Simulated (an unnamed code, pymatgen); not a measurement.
**LiNiSnS4: diffraction from a script**

Aim: the powder lines of LiNiSnS4, from the structure by a short script. The structure is made up (other elements in a known structure type) and was relaxed with DFT (PBE) in that symmetry; it need not be stable.

Library: pymatgen 2026.9.24; kinematic powder X-ray diffraction, neutral independent atoms without anomalous dispersion, Lorentz-polarisation factor of an unpolarised beam without monochromator. For the neutron runs: kinematic powder neutron diffraction, constant wavelength, bound coherent scattering lengths of natural elements, Lorentz factor 1/(sin² θ cos θ), nuclear scattering alone.

## Run 1: Mo Kα1 X-rays, λ = 0.7093 Å

File sample.cif:

```cif
data_sample
_cell_length_a 6.15537
_cell_length_b 3.59837
_cell_length_c 6.51014
_cell_angle_alpha 90.0000
_cell_angle_beta 105.7007
_cell_angle_gamma 90.0000
_space_group_name_H-M_alt 'P2/m'
_space_group_IT_number 10
loop_
_space_group_symop_operation_xyz
  'x,y,z'
  '-x,-y,-z'
  '-x,y,-z'
  'x,-y,z'
loop_
_atom_site_label
_atom_site_type_symbol
_atom_site_fract_x
_atom_site_fract_y
_atom_site_fract_z
_atom_site_occupancy
  Sn1 Sn 0.500000 0.000000 0.500000 1
  Ni1 Ni 0.000000 0.500000 0.500000 1
  S1 S 0.20272 0.000000 0.70520 1
  S2 S 0.76668 0.500000 0.72433 1
  Li1 Li 0.000000 0.000000 0.000000 1
```

run.py:

```python
from pymatgen.analysis.diffraction.xrd import ATOMIC_SCATTERING_PARAMS, XRDCalculator
from pymatgen.io.cif import CifParser

# the library's third Sn coefficient (2.118) makes f(Sn) 14 % too large; refitted to Waasmaier-Kirfel values
ATOMIC_SCATTERING_PARAMS["Sn"][2][0] = 2.78
s = CifParser("sample.cif", occupancy_tolerance=1.01).parse_structures(primitive=False)[0]
print(s.composition.formula, "|", len(s), "sites | density %.3f g/cm^3" % s.density)
calc = XRDCalculator(wavelength="MoKa1")
pat = calc.get_pattern(s, two_theta_range=(1, 25))
print("two_theta,d_spacing,intensity,reflections")
for tt, d, i, hkls in zip(pat.x, pat.d_hkls, pat.y, pat.hkls):
    if i < 1:
        continue
    print(f"{tt:.3f},{d:.4f},{i:.2f}," + " ".join("(" + " ".join(map(str, h["hkl"])) + ")x%d" % h["multiplicity"] for h in hkls))
```

```console
$ python run.py
```

```text
Li1 Ni1 Sn1 S4 | 7 sites | density 3.739 g/cm^3
two_theta,d_spacing,intensity,reflections
6.488,6.2672,100.00,(0 0 1)x2
8.070,5.0402,4.29,(1 0 -1)x2
10.653,3.8205,1.59,(1 0 1)x2
11.312,3.5984,2.12,(0 1 0)x2
12.954,3.1439,1.53,(1 0 -2)x2
12.997,3.1336,2.01,(0 0 2)x2
13.051,3.1206,2.76,(0 1 1)x4
13.243,3.0757,23.61,(1 1 0)x4
13.524,3.0120,12.45,(2 0 -1)x2
13.749,2.9629,1.76,(2 0 0)x2
13.911,2.9286,2.45,(1 1 -1)x4
15.563,2.6194,54.54,(1 1 1)x4
16.180,2.5201,24.75,(2 0 -2)x2
16.283,2.5042,1.77,(1 0 2)x2
16.743,2.4360,4.07,(2 0 1)x2
17.230,2.3676,7.88,(1 1 -2)x4
17.263,2.3631,1.84,(0 1 2)x4
17.665,2.3097,3.41,(2 1 -1)x4
17.840,2.2873,1.85,(2 1 0)x4
19.548,2.0891,1.58,(0 0 3)x2
19.786,2.0642,1.37,(2 1 -2)x4
19.871,2.0554,16.90,(1 1 2)x4
20.658,1.9779,7.20,(2 0 -3)x2
20.687,1.9752,1.81,(3 0 0)x2
21.399,1.9102,9.05,(2 0 2)x2
22.064,1.8534,18.77,(1 1 -3)x4
22.737,1.7992,9.76,(0 2 0)x2
22.973,1.7810,16.79,(3 1 -1)x4
23.638,1.7315,7.61,(3 1 0)x4
23.668,1.7293,7.44,(0 2 1)x4
24.150,1.6953,6.32,(3 1 -2)x4
```

It took 1.6 s on 4 threads of Arm Neoverse V1, on a shared host, peak memory 0.17 GiB.

31 lines are printed; the strongest is 001 at 6.49° (d = 6.267 Å).

## Run 2: neutrons of λ = 1.909 Å

run.py:

```python
from pymatgen.analysis.diffraction.neutron import NDCalculator
from pymatgen.core import Structure

s = Structure.from_file("sample.cif")
print(s.composition.formula, "|", len(s), "sites | density %.3f g/cm^3" % s.density)
calc = NDCalculator(wavelength=1.909)
pat = calc.get_pattern(s, two_theta_range=(5, 65))
rows = sorted(zip(pat.y, pat.x, pat.d_hkls, pat.hkls), key=lambda r: -r[0])[:25]
print("the strongest lines\n     I   2theta       d  hkl")
for i, tt, d, hkls in rows:
    print("%6.1f %8.3f %7.4f  " % (i, tt, d) + " ".join("(" + " ".join(map(str, h["hkl"])) + ")x%d" % h["multiplicity"] for h in hkls))
```

```console
$ python run.py
```

```text
Li1 Ni1 Sn1 S4 | 7 sites | density 3.739 g/cm^3
the strongest lines
     I   2theta       d  hkl
 100.0   17.520  6.2672  (0 0 1)x2
  53.3   42.740  2.6194  (1 1 1)x4
  34.5   36.159  3.0757  (1 1 0)x4
  31.5   55.340  2.0554  (1 1 2)x4
  27.0   61.996  1.8534  (1 1 -3)x4
  25.6   64.816  1.7810  (3 1 -1)x4
  25.1   44.513  2.5201  (2 0 -2)x2
  18.0   36.951  3.0120  (2 0 -1)x2
  14.9   47.551  2.3676  (1 1 -2)x4
  14.9   64.081  1.7992  (0 2 0)x2
  14.2   57.707  1.9779  (2 0 -3)x2
  12.3   59.957  1.9102  (2 0 2)x2
   7.6   46.137  2.4360  (2 0 1)x2
   5.7   21.833  5.0402  (1 0 -1)x2
   4.1   28.936  3.8205  (1 0 1)x2
   4.0   18.539  5.9257  (1 0 0)x2
   3.7   54.374  2.0891  (0 0 3)x2
   2.8   30.765  3.5984  (0 1 0)x2
   2.5   56.481  2.0172  (2 1 1)x4
   2.0   47.646  2.3631  (0 1 2)x4
   1.7   49.330  2.2873  (2 1 0)x4
   1.5   55.085  2.0642  (2 1 -2)x4
   1.3   59.553  1.9220  (3 0 -2)x2
   1.2   38.043  2.9286  (1 1 -1)x4
   1.2   35.468  3.1336  (0 0 2)x2
```

Time and hardware: 1.6 s on 4 threads of Arm Neoverse V1, on a shared host, peak memory 0.17 GiB.

25 lines are printed; the strongest is 001 at 17.52° (d = 6.267 Å).

## Run 3: X-rays of λ = 0.4592 Å

File run.py:

```python
from pymatgen.analysis.diffraction.xrd import ATOMIC_SCATTERING_PARAMS, XRDCalculator
from pymatgen.core import Structure

# the library's third Sn coefficient (2.118) makes f(Sn) 14 % too large; refitted to Waasmaier-Kirfel values
ATOMIC_SCATTERING_PARAMS["Sn"][2][0] = 2.78
s = Structure.from_file("sample.cif")
print(s.composition.formula, "|", len(s), "sites | density %.3f g/cm^3" % s.density)
calc = XRDCalculator(wavelength=0.4592, debye_waller_factors={"Sn": 0.45, "Ni": 0.55, "S": 0.56, "Li": 0.77})
pat = calc.get_pattern(s, two_theta_range=(1, 15))
from math import pi
print("  2theta        Q        d        I  hkl")
for tt, d, i, hkls in zip(pat.x, pat.d_hkls, pat.y, pat.hkls):
    if i >= 2:
        print(f"{tt:8.3f} {2 * pi / d:8.4f} {d:8.4f} {i:8.2f}  " + " ".join("(" + " ".join(map(str, h["hkl"])) + ")x%d" % h["multiplicity"] for h in hkls))
```

```console
$ python run.py
```

```text
Li1 Ni1 Sn1 S4 | 7 sites | density 3.739 g/cm^3
  2theta        Q        d        I  hkl
   4.199   1.0025   6.2672   100.00  (0 0 1)x2
   5.222   1.2466   5.0402     4.29  (1 0 -1)x2
   7.317   1.7461   3.5984     2.12  (0 1 0)x2
   8.404   2.0051   3.1336     2.00  (0 0 2)x2
   8.439   2.0135   3.1206     2.76  (0 1 1)x4
   8.562   2.0428   3.0757    23.38  (1 1 0)x4
   8.744   2.0860   3.0120    12.32  (2 0 -1)x2
   8.993   2.1455   2.9286     2.44  (1 1 -1)x4
  10.057   2.3987   2.6194    53.54  (1 1 1)x4
  10.455   2.4932   2.5201    24.26  (2 0 -2)x2
  10.817   2.5793   2.4360     4.01  (2 0 1)x2
  11.130   2.6539   2.3676     7.75  (1 1 -2)x4
  11.410   2.7204   2.3097     3.36  (2 1 -1)x4
  12.827   3.0568   2.0554    16.40  (1 1 2)x4
  13.332   3.1766   1.9779     6.97  (2 0 -3)x2
  13.807   3.2892   1.9102     8.72  (2 0 2)x2
  14.232   3.3901   1.8534    18.03  (1 1 -3)x4
  14.663   3.4922   1.7992     9.34  (0 2 0)x2
  14.814   3.5280   1.7810    16.06  (3 1 -1)x4
```

Run time: 1.6 s on 4 threads of Arm Neoverse V1, with other jobs on the host, peak memory 0.17 GiB.

19 lines are printed; the strongest is 001 at 4.20° (d = 6.267 Å).

**Reading.** The cell of run 1 is monoclinic, P2/m. In the true structure no condition holds for general hkl: the lattice is primitive. The space group sets no further condition on zones or rows. Absences alone leave P2, Pm and P2/m; intensities must choose among them.

[Logs are printed without paths, hosts, clocks, repeated set-up lines and the standing remarks that a program may print on its own settings, such as how far it seeks lower states.]

[A formula made up here can match a known compound.]
